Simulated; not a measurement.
## How many bands does the GW gap of SnS2/SnS2 (1T bilayer) need?

Aim: see how the G0W0 gap of SnS2/SnS2 (1T bilayer) on LDA moves with empty bands and screening cutoff, and what each rung costs.

Method: G0W0 on LDA, plane waves, PAW; PAW set soft_1.

**1. Set-up**

The cell holds 6 atoms: 2 Sn and 4 S. Its edges and angles: a = 3.625 Å, b = 3.625 Å, c = 40.700 Å, α = 90.0°, β = 90.0°, γ = 120.0°. Regions: layer 1 (SnS2), 3 atoms (1 Sn and 2 S); layer 2 (SnS2), 3 atoms (1 Sn and 2 S). Vacuum lies along c.

Coordinates:

```cif
data_structure
_symmetry_space_group_name_H-M 'P 1'
_symmetry_Int_Tables_number 1
_cell_length_a 3.6254
_cell_length_b 3.6254
_cell_length_c 40.7000
_cell_angle_alpha 90.000
_cell_angle_beta 90.000
_cell_angle_gamma 120.000
_cell_volume 463.26
loop_
_atom_site_label
_atom_site_type_symbol
_atom_site_fract_x
_atom_site_fract_y
_atom_site_fract_z
_atom_site_occupancy
Sn1 Sn 0.00000 0.00000 0.42848 1
S2 S 0.33333 0.66667 0.46450 1
S3 S 0.66667 0.33333 0.39254 1
Sn4 Sn 0.33333 0.66667 0.57152 1
S5 S 0.66667 0.33333 0.60746 1
S6 S 0.00000 0.00000 0.53550 1
```

The structure was relaxed with LDA. The runs that relaxed it are not among those shown. The Coulomb interaction is cut off across the vacuum.

**2. 276 empty bands, screening to 41 eV**

Now the one-shot GW correction: screening in the RPA, then the self-energy of the levels asked for. This step takes PAW set soft_1 files.

Input file input.yaml:

```yaml
crystal:
  lattice:
    - [3.6253644317, 0.0, 0.0]
    - [-1.8126822159, 3.1396576958, 0.0]
    - [0.0, 0.0, 40.7]
  atoms:
    - { symbol: Sn, position: [0.0, 0.0, 0.4284781192] }
    - { symbol: S, position: [0.3333333333, 0.6666666667, 0.4644978427] }
    - { symbol: S, position: [0.6666666667, 0.3333333333, 0.3925396958] }
    - { symbol: Sn, position: [0.3333333333, 0.6666666667, 0.5715218808] }
    - { symbol: S, position: [0.6666666667, 0.3333333333, 0.6074603042] }
    - { symbol: S, position: [0.0, 0.0, 0.5355021573] }
  periodic: [true, true, false]
kpoints:
  mp_grid: { grid: [6, 6, 1] }
hamiltonian:
  xc: lda
  pseudopotentials: { kind: paw, paw: { folder: soft_1 }, xc_functional: pbe }
scf:
  occupations: { method: fixed }
gw:
  n_empty_bands: 276
  ecut_chi: 41
  qp_bands: [v2, c2]
  qp_kpoints: band_edges
  screening: { model: contour_deformation }
```

Command:

```bash
$ dft run input.yaml --threads 4 --pin off --max-ram 17510MiB --backend cpu --events-out ev --progress --plain --runs-dir out
```

Numbers of over 12 decimals in the logs are rounded to 6 here.

Log:

```text
Engine: dft, aarch64-unknown-linux-gnu
Pseudopotentials: kind: paw
Pseudopotential: Sn, paw, valence charge 14, recommended cutoff 420 eV (normal), soft_1/Sn.paw
Pseudopotential: S, paw, valence charge 6, recommended cutoff 420 eV (normal), soft_1/S.paw
Functional definition: SPW92
  exchange = slater_x
  correlation = pw_c
Crystal: 6 atoms, lattice volume = 463.264 Å³
Basis set: ecut = 420 eV, 8933 PW (Γ)
Bands: 32, of which v1, the nominal top of the filled ones, is band 26 counted from 1 (25 counted from 0)
Symmetry: 12 space group operations
Space group: P-3m1 (ITA 164), of the structure as read, at distance tolerance 7.7e-5 Å
k-points: 7 of 36
Non-local potential: Sn, projectors of the file, l = 0: 2, l = 1: 2, l = 2: 2, l = 3: 1
Non-local potential: S, projectors of the file, l = 0: 2, l = 1: 2, l = 2: 1
PAW form: soft (Blöchl's): semilocal exchange-correlation on the pseudo side does not see the compensation charge
PAW frozen core: Sn, regenerated for the run's functional, and the local potential with it (the file was generated under x = pbe(κ = 0.804, μ = 0.219515), c = pbe(β = 0.066725))
PAW frozen core: S, regenerated for the run's functional, and the local potential with it (the file was generated under x = pbe(κ = 0.804, μ = 0.219515), c = pbe(β = 0.066725))
PAW one-centre angular grid: Sn, 590 points (default); XC on 64 Gauss nodes
PAW one-centre angular grid: S, 110 points (default); XC on 64 Gauss nodes
Initial density: superposition of atomic densities (neutral atoms: chi_scale 0, normalization atom)
Initial wavefunctions: pseudopotential atomic-orbital guess
Functional: x = slater, c = lda
SCF iter   1: F=—  HF=-15240.578881 eV  |F-HF|=—  |Δ(HF+E_count)|=         —  Δρ=2.06e-2  dr2=2.99e0  ethr=3.10e-3  ⟨swp⟩=8.0  Hψ=1268  notcnv=0  defer=28
preconditioner: auto → Resta (q_TF=auto, 1.895 Å⁻¹)  ε∞=1.7  [insulator: Δε(μ)=1.688 eV  Ē_g=15.208 eV  n_scr=24 (ndim 8)  ℏωp=12.4 eV  f_vac=0.693  ε∞_Penn≈1.7  vacuum switching on, ρ_ref=1.7e-2 e/Å³]
SCF iter   2: F=—  HF=-15239.628101 eV  |F-HF|=—  |Δ(HF+E_count)|=   9.51e-1  Δρ=8.21e-3  dr2=2.71e-1  ethr=3.10e-3  ⟨swp⟩=4.6  Hψ=596  notcnv=0  defer=28
SCF iter   3: F=—  HF=-15239.574274 eV  |F-HF|=—  |Δ(HF+E_count)|=   5.38e-2  Δρ=3.85e-3  dr2=5.86e-2  ethr=5.22e-4  ⟨swp⟩=3.9  Hψ=389  notcnv=0  defer=28
SCF iter   4: F=—  HF=-15239.575042 eV  |F-HF|=—  |Δ(HF+E_count)|=   7.68e-4  Δρ=1.74e-3  dr2=8.68e-2  ethr=1.13e-4  ⟨swp⟩=4.9  Hψ=483  notcnv=0  defer=28
SCF iter   5: F=—  HF=-15239.566387 eV  |F-HF|=—  |Δ(HF+E_count)|=   8.65e-3  Δρ=8.39e-4  dr2=1.25e-2  ethr=1.13e-4  ⟨swp⟩=3.9  Hψ=309  notcnv=0  defer=28
SCF iter   6: F=—  HF=-15239.565148 eV  |F-HF|=—  |Δ(HF+E_count)|=   1.24e-3  Δρ=2.40e-4  dr2=8.95e-4  ethr=2.41e-5  ⟨swp⟩=2.9  Hψ=307  notcnv=0  defer=28
SCF iter   7: F=—  HF=-15239.565119 eV  |F-HF|=—  |Δ(HF+E_count)|=   2.90e-5  Δρ=5.20e-5  dr2=1.19e-5  ethr=1.72e-6  ⟨swp⟩=3.7  Hψ=440  notcnv=0  defer=28
SCF iter   8: F=—  HF=-15239.565122 eV  |F-HF|=—  |Δ(HF+E_count)|=   3.10e-6  Δρ=2.28e-5  dr2=1.83e-6  ethr=2.29e-8  ⟨swp⟩=3.4  Hψ=536  notcnv=0  defer=28
SCF iter   9: F=—  HF=-15239.565122 eV  |F-HF|=—  |Δ(HF+E_count)|=   1.33e-8  Δρ=7.35e-6  dr2=2.62e-7  ethr=3.53e-9  ⟨swp⟩=3.0  Hψ=454  notcnv=0  defer=28
SCF iter  10: F=-15239.565122 eV  HF=-15239.565122 eV  |F-HF|=2.11e-8  |Δ(HF+E_count)|=   9.90e-8  Δρ=2.20e-6  dr2=2.24e-8  ethr=1.92e-10  ⟨swp⟩=23.9  Hψ=1683  notcnv=0
SCF 1 converged in 10 iterations: F = -15239.565122 eV  dr2 = 2.24e-8
  greatest PAW one-centre occupation: 0.995 electrons in one spin orbital (limit 2), on the Sn atom at site 3 (counted from 0), in its partial waves of l = 2
NSCF: frozen V_eff on 7 k-points
G₀W₀ screening: q 1/7
[... further progress lines ...]
SCF converged after 10 iterations
Free energy (F): -15239.565122 eV
Harris-Foulkes:  -15239.565122 eV  (|F-HF|=2.11e-8)
Internal energy: -15239.565122 eV  (E = F + TS)
E sigma→0 (E₀):  -15239.565122 eV
Fermi energy:    -6.851668 eV
--- Per-component energies (eV) ---
  E_band       = -928.224413
  E_kinetic    = 764.274226
  E_local      = -144835.342647  (includes V_loc(G=0)·N_el)
  E_nonlocal   = 442.628272
  E_hartree    = 71945.812944
  E_xc         = -601.469583
  E_vxc        = -492.740832  (∫ρ·V_xc dr)
  E_paw        = -10763.080641  (= ΣΔE_a)
  E_vpaw       = -698.660508  (= ΣTr[D̂ρ^β])
  E_aug_tail   = 0.000563  (compensation charges beyond the density's cutoff)
  E_ewald      = 67806.149171
  E_core_change = 1.462573  (= ΣΔE_core)
  E_smearing   = -0.000000  (= −TS)
  E_closure    = -0.000000  (closes the sum)
  Σ components = -15239.565122   (vs F -15239.565122, Δ=0.00e0)
--- Band table (eV; the first three rows and the last of 7) ---
  k-point 0: bands = [... 22 lower, -7.0363, -7.0363, -6.9598, -6.9598, -4.6833, -3.9949, -3.2691, -3.1513, ... 2 higher]
  k-point 1: bands = [... 22 lower, -7.9030, -7.1168, -6.9793, -6.8517, -3.9634, -3.8829, -2.4339, -2.1228, ... 2 higher]
  k-point 2: bands = [... 22 lower, -7.7701, -7.1761, -7.1184, -6.9931, -5.0593, -4.7547, -2.2182, -1.9362, ... 2 higher]
  k-point 6: bands = [... 22 lower, -7.7645, -7.6661, -7.6661, -7.4735, -4.2044, -4.2044, -1.3817, -0.8742, ... 2 higher]
--- G₀W₀: contour deformation, 6 samples at zero and on the imaginary axis and 2 off it, 36 q-points, 276 empty bands' worth ---
  eigenvalues of the whole cell's RPA ε∞ on this k-mesh (on a slab, of 1 + 4πα/V) = 1.2311, 3.3003, 3.3003; static W/v taken at q = 0 is 0.465953
  bands read: the sum over 302 bands ends inside a degenerate multiplet in 1 slot, whose members it reads at an even weight; the widest, k=6: bands 302 to 303 (counted from 1) at 1/2 each
  gw.qp_kpoints: band_edges: 6 of 7 stored k-points solved, in 1 pass; an edge of the gap read off the rows below is read off those points alone
    valence top: of the k-points left out ik 6 came nearest to being solved in a further pass, in band 26 (counted from 1, as in the quasiparticle table): it holds the edge there only if its correction is more favourable than any solved in that band by at least 0.622 eV; those differ by 0.101 eV
    conduction bottom: of the k-points left out ik 6 came nearest to being solved in a further pass, in band 27 (counted from 1, as in the quasiparticle table): it holds the edge there only if its correction is more favourable than any solved in that band by at least 1.465 eV; those differ by 0.181 eV
    ik  band        ε_KS         Σx   Σc(E_QP)       V_xc       Z   E_QP_lin       E_QP  E_QP is
     0    25     -6.9598   -18.3914     2.1012   -16.2530  0.7431    -6.9970    -6.9970  root
     0    26     -6.9598   -18.3914     2.1012   -16.2530  0.7431    -6.9970    -6.9970  root
     0    27     -4.6833   -11.6891    -2.9584   -15.8161  0.7820    -3.4885    -3.5148  root
     0    28     -3.9949   -11.9423    -3.1010   -16.2874  0.7735    -2.7148    -2.7508  root
     1    25     -6.9793   -18.2652     2.1564   -16.0571  0.7414    -7.0311    -7.0310  root
     1    26     -6.8517   -18.3483     2.1113   -16.2047  0.7438    -6.8839    -6.8839  root
     1    27     -3.9634   -11.7444    -3.2014   -16.2104  0.7624    -2.6597    -2.6988  root
     1    28     -3.8829   -11.7457    -3.2295   -16.2570  0.7611    -2.5599    -2.6011  root
     2    25     -7.1184   -18.1005     2.4686   -15.4854  0.7368    -7.2654    -7.2649  root
     2    26     -6.9931   -18.3068     2.1723   -16.0713  0.7414    -7.0565    -7.0564  root
     2    27     -5.0593   -10.5944    -2.9653   -14.7055  0.7727    -3.8869    -3.9135  root
     2    28     -4.7547   -10.6994    -3.0950   -14.9760  0.7699    -3.5411    -3.5731  root
     3    25     -7.1278   -18.1940     2.4698   -15.5673  0.7358    -7.2852    -7.2846  root
     3    26     -7.0895   -18.3048     2.2104   -16.0155  0.7398    -7.1686    -7.1684  root
     3    27     -5.6698   -10.4183    -2.7916   -14.2963  0.7757    -4.5621    -4.5835  root
     3    28     -5.2070   -10.7285    -2.9447   -14.8199  0.7720    -4.0336    -4.0603  root
     4    25     -7.5415   -17.7580     2.5557   -15.0121  0.7290    -7.7327    -7.7317  root
     4    26     -6.8856   -18.2624     2.3659   -15.7921  0.7404    -6.9902    -6.9900  root
     4    27     -4.1113   -11.7240    -3.1623   -16.1539  0.7577    -2.8025    -2.8438  root
     4    28     -3.8895   -11.8110    -3.2586   -16.3518  0.7540    -2.5614    -2.6072  root
     5    25     -7.5013   -17.8325     2.5346   -15.1061  0.7281    -7.6942    -7.6931  root
     5    26     -7.0724   -18.1873     2.4124   -15.6419  0.7370    -7.2058    -7.2054  root
     5    27     -4.6760   -11.1469    -2.9899   -15.3233  0.7648    -3.4573    -3.4896  root
     5    28     -4.2820   -11.5388    -3.1151   -15.8908  0.7584    -3.0061    -3.0451  root
```

Wall time 1.8 min (4 threads of Arm Neoverse V1, shared host); peak memory 2 GiB; 7 min of CPU time.

This step gave:

```yaml
bands_summed: 302
plane_waves_in_the_screening_matrix: 241
q_points_in_the_mesh: 36
g0w0_gap_on_the_mesh: 2.300 eV
k_of_the_valence_top: 0, 0.1667, 0
k_of_the_conduction_bottom: 0, -0.5, 0
starting_gap_on_the_mesh: 1.182 eV
z_at_the_valence_top: 0.7438
z_at_the_conduction_bottom: 0.7757
least_direct_g0w0_gap_on_the_computed_points: 2.585 eV
```

The gap on the mesh goes from 1.18 eV to 2.30 eV, a correction of +1.12 eV. Between the two edge states, bare exchange in place of the xc potential would open the gap by 6.02 eV, and correlation takes back 4.90 eV.

**3. 683 empty bands, screening to 75 eV**

Another rung: the empty bands reach about as high as the screening cutoff, so the two stay in balance.

Edit input.yaml of step 2 so:

```diff
@@ -20,5 +20,6 @@
   occupations: { method: fixed }
+  convergence: { dr2_threshold: 1.0e-10 }
 gw:
-  n_empty_bands: 276
-  ecut_chi: 41
+  n_empty_bands: 683
+  ecut_chi: 75.0
   qp_bands: [v2, c2]
```

Log:

```text
[...]
Crystal: 6 atoms, lattice volume = 463.264 Å³
Basis set: ecut = 420 eV, 8933 PW (Γ)
Bands: 32, of which v1, the nominal top of the filled ones, is band 26 counted from 1 (25 counted from 0)
[... 1 set-up line as in the run before ...]
[...]
k-points: 7 of 36
[...]
SCF iter   1: F=—  HF=-15240.578881 eV  |F-HF|=—  |Δ(HF+E_count)|=         —  Δρ=2.06e-2  dr2=2.99e0  ethr=3.10e-3  ⟨swp⟩=8.0  Hψ=1268  notcnv=0  defer=28
[...]
SCF iter  13: F=-15239.565122 eV  HF=-15239.565122 eV  |F-HF|=2.91e-11  |Δ(HF+E_count)|=  4.00e-11  Δρ=2.55e-8  dr2=3.74e-12  ethr=1.00e-12  ⟨swp⟩=4.0  Hψ=541  notcnv=0
SCF 1 converged in 13 iterations: F = -15239.565122 eV  dr2 = 3.74e-12
[...]
NSCF: frozen V_eff on 7 k-points
G₀W₀ screening: q 1/7
[... further progress lines ...]
SCF converged after 13 iterations
Free energy (F): -15239.565122 eV
[...]
Internal energy: -15239.565122 eV  (E = F + TS)
E sigma→0 (E₀):  -15239.565122 eV
Fermi energy:    -6.851648 eV
[...]
--- Band table (eV; the first three rows and the last of 7) ---
  k-point 0: bands = [... 22 lower, -7.0363, -7.0363, -6.9598, -6.9598, -4.6833, -3.9949, -3.2691, -3.1512, ... 2 higher]
  k-point 1: bands = [... 22 lower, -7.9030, -7.1167, -6.9793, -6.8516, -3.9634, -3.8829, -2.4339, -2.1228, ... 2 higher]
  k-point 2: bands = [... 22 lower, -7.7701, -7.1761, -7.1184, -6.9931, -5.0593, -4.7547, -2.2182, -1.9362, ... 2 higher]
  k-point 6: bands = [... 22 lower, -7.7645, -7.6661, -7.6661, -7.4734, -4.2044, -4.2044, -1.3817, -0.8742, ... 2 higher]
[...]
0    25     -6.9598   -18.3914     1.8064   -16.2530  0.7349    -7.2941    -7.2918  root
     0    26     -6.9598   -18.3914     1.8064   -16.2530  0.7349    -7.2941    -7.2918  root
     0    27     -4.6833   -11.6891    -3.2410   -15.8161  0.7759    -3.7852    -3.7974  root
     0    28     -3.9949   -11.9423    -3.4141   -16.2874  0.7667    -3.0466    -3.0638  root
     1    25     -6.9793   -18.2652     1.8623   -16.0571  0.7333    -7.3277    -7.3251  root
     1    26     -6.8516   -18.3482     1.8096   -16.2047  0.7357    -7.1879    -7.1856  root
     1    27     -3.9634   -11.7444    -3.5321   -16.2105  0.7553    -3.0110    -3.0295  root
     1    28     -3.8829   -11.7457    -3.5677   -16.2570  0.7540    -2.9196    -2.9394  root
[...]
5    25     -7.5013   -17.8325     2.2733   -15.1061  0.7220    -7.9607    -7.9543  root
     5    26     -7.0724   -18.1873     2.1275   -15.6419  0.7304    -7.4945    -7.4903  root
     5    27     -4.6760   -11.1470    -3.2985   -15.3233  0.7590    -3.7832    -3.7983  root
     5    28     -4.2820   -11.5388    -3.4416   -15.8908  0.7522    -3.3526    -3.3715  root
```

The job ended after 10 min (4 threads; peak memory 5.3 GiB).

Numbers from this step:

- bands summed: 709
- plane waves in the screening matrix: 723
- q-points in the mesh: 36
- G0W0 gap on the mesh: 2.327 eV
- k of the valence top: 0, 0.1667, 0
- k of the conduction bottom: 0, -0.5, 0
- starting gap on the mesh: 1.182 eV
- Z at the valence top: 0.7357
- Z at the conduction bottom: 0.7708
- least direct G0W0 gap on the computed points: 2.596 eV

Against the run with 6×6×1 mesh, 276 empty bands, screening to 41 eV, PAW set soft_1 files, the gap moves by +0.03 eV.

**4. Convergence and cost**

Times are wall times on 4 threads of Arm Neoverse V1, shared host, good to a factor of about two.

```
 mesh           files            frequency  bands summed  cutoff (eV)  start (eV)  G0W0 (eV)     time  host memory (GiB)
6×6×1  PAW set soft_1  contour deformation           302           41       1.182      2.300  1.8 min                2.0
6×6×1  PAW set soft_1  contour deformation           709           75       1.182      2.327   10 min                5.3
```

The parts of the quasiparticle energy at the two band edges (eV; QP = start + Σx + Σc − Vxc):

```
      run               edge  start      Σx     Σc     Vxc     Z     QP
302 bands        valence top  -6.85  -18.35   2.11  -16.20  0.74  -6.88
302 bands  conduction bottom  -5.67  -10.42  -2.79  -14.30  0.78  -4.58
709 bands        valence top  -6.85  -18.35   1.81  -16.20  0.74  -7.19
709 bands  conduction bottom  -5.67  -10.42  -3.07  -14.30  0.77  -4.86
```

**5. Summary of results**

- 302 bands, 41 eV: 2.300 eV
- 709 bands, 75 eV: 2.327 eV
- estimated limit in bands and cutoff: 2.35 eV
- mesh and start: 6×6×1, LDA

What this shows: A line in one over the bands through the two rungs gives 2.35 eV, +0.02 eV from the top rung; with two points alone it is an unchecked estimate. The rungs stand 0.05 eV (302 bands) and 0.02 eV (709 bands) from it. From 302 to 709 bands the gap moves by +0.03 eV while the time grows 5.6-fold. Σc changes by −0.30 eV at the valence top and −0.28 eV at the conduction bottom, so the levels themselves move more than the gap between them. The mesh in the plane is coarse for a sheet; gap and any exciton binding can still move on denser ones. The many-body steps are scalar-relativistic: spin-orbit coupling is not in them.

[Paths, hosts, dates, memory and timing lines, banners, echoed tables and standing remarks are left out of the program output.]

[Logs are printed without paths, hosts, clocks, repeated set-up lines and the standing remarks that a program may print on its own settings, such as how far it seeks lower states.]

[Runs of the session that timed out or met a known fault of the program may be left out.]

[Cells called generated may have been cut or substituted from an entry of the Crystallography Open Database or the Materials Project.]

[Hosts, paths, dates, database ids (printed as entryN), source tags and the programs' standing remarks are cut or masked in the printed files.]
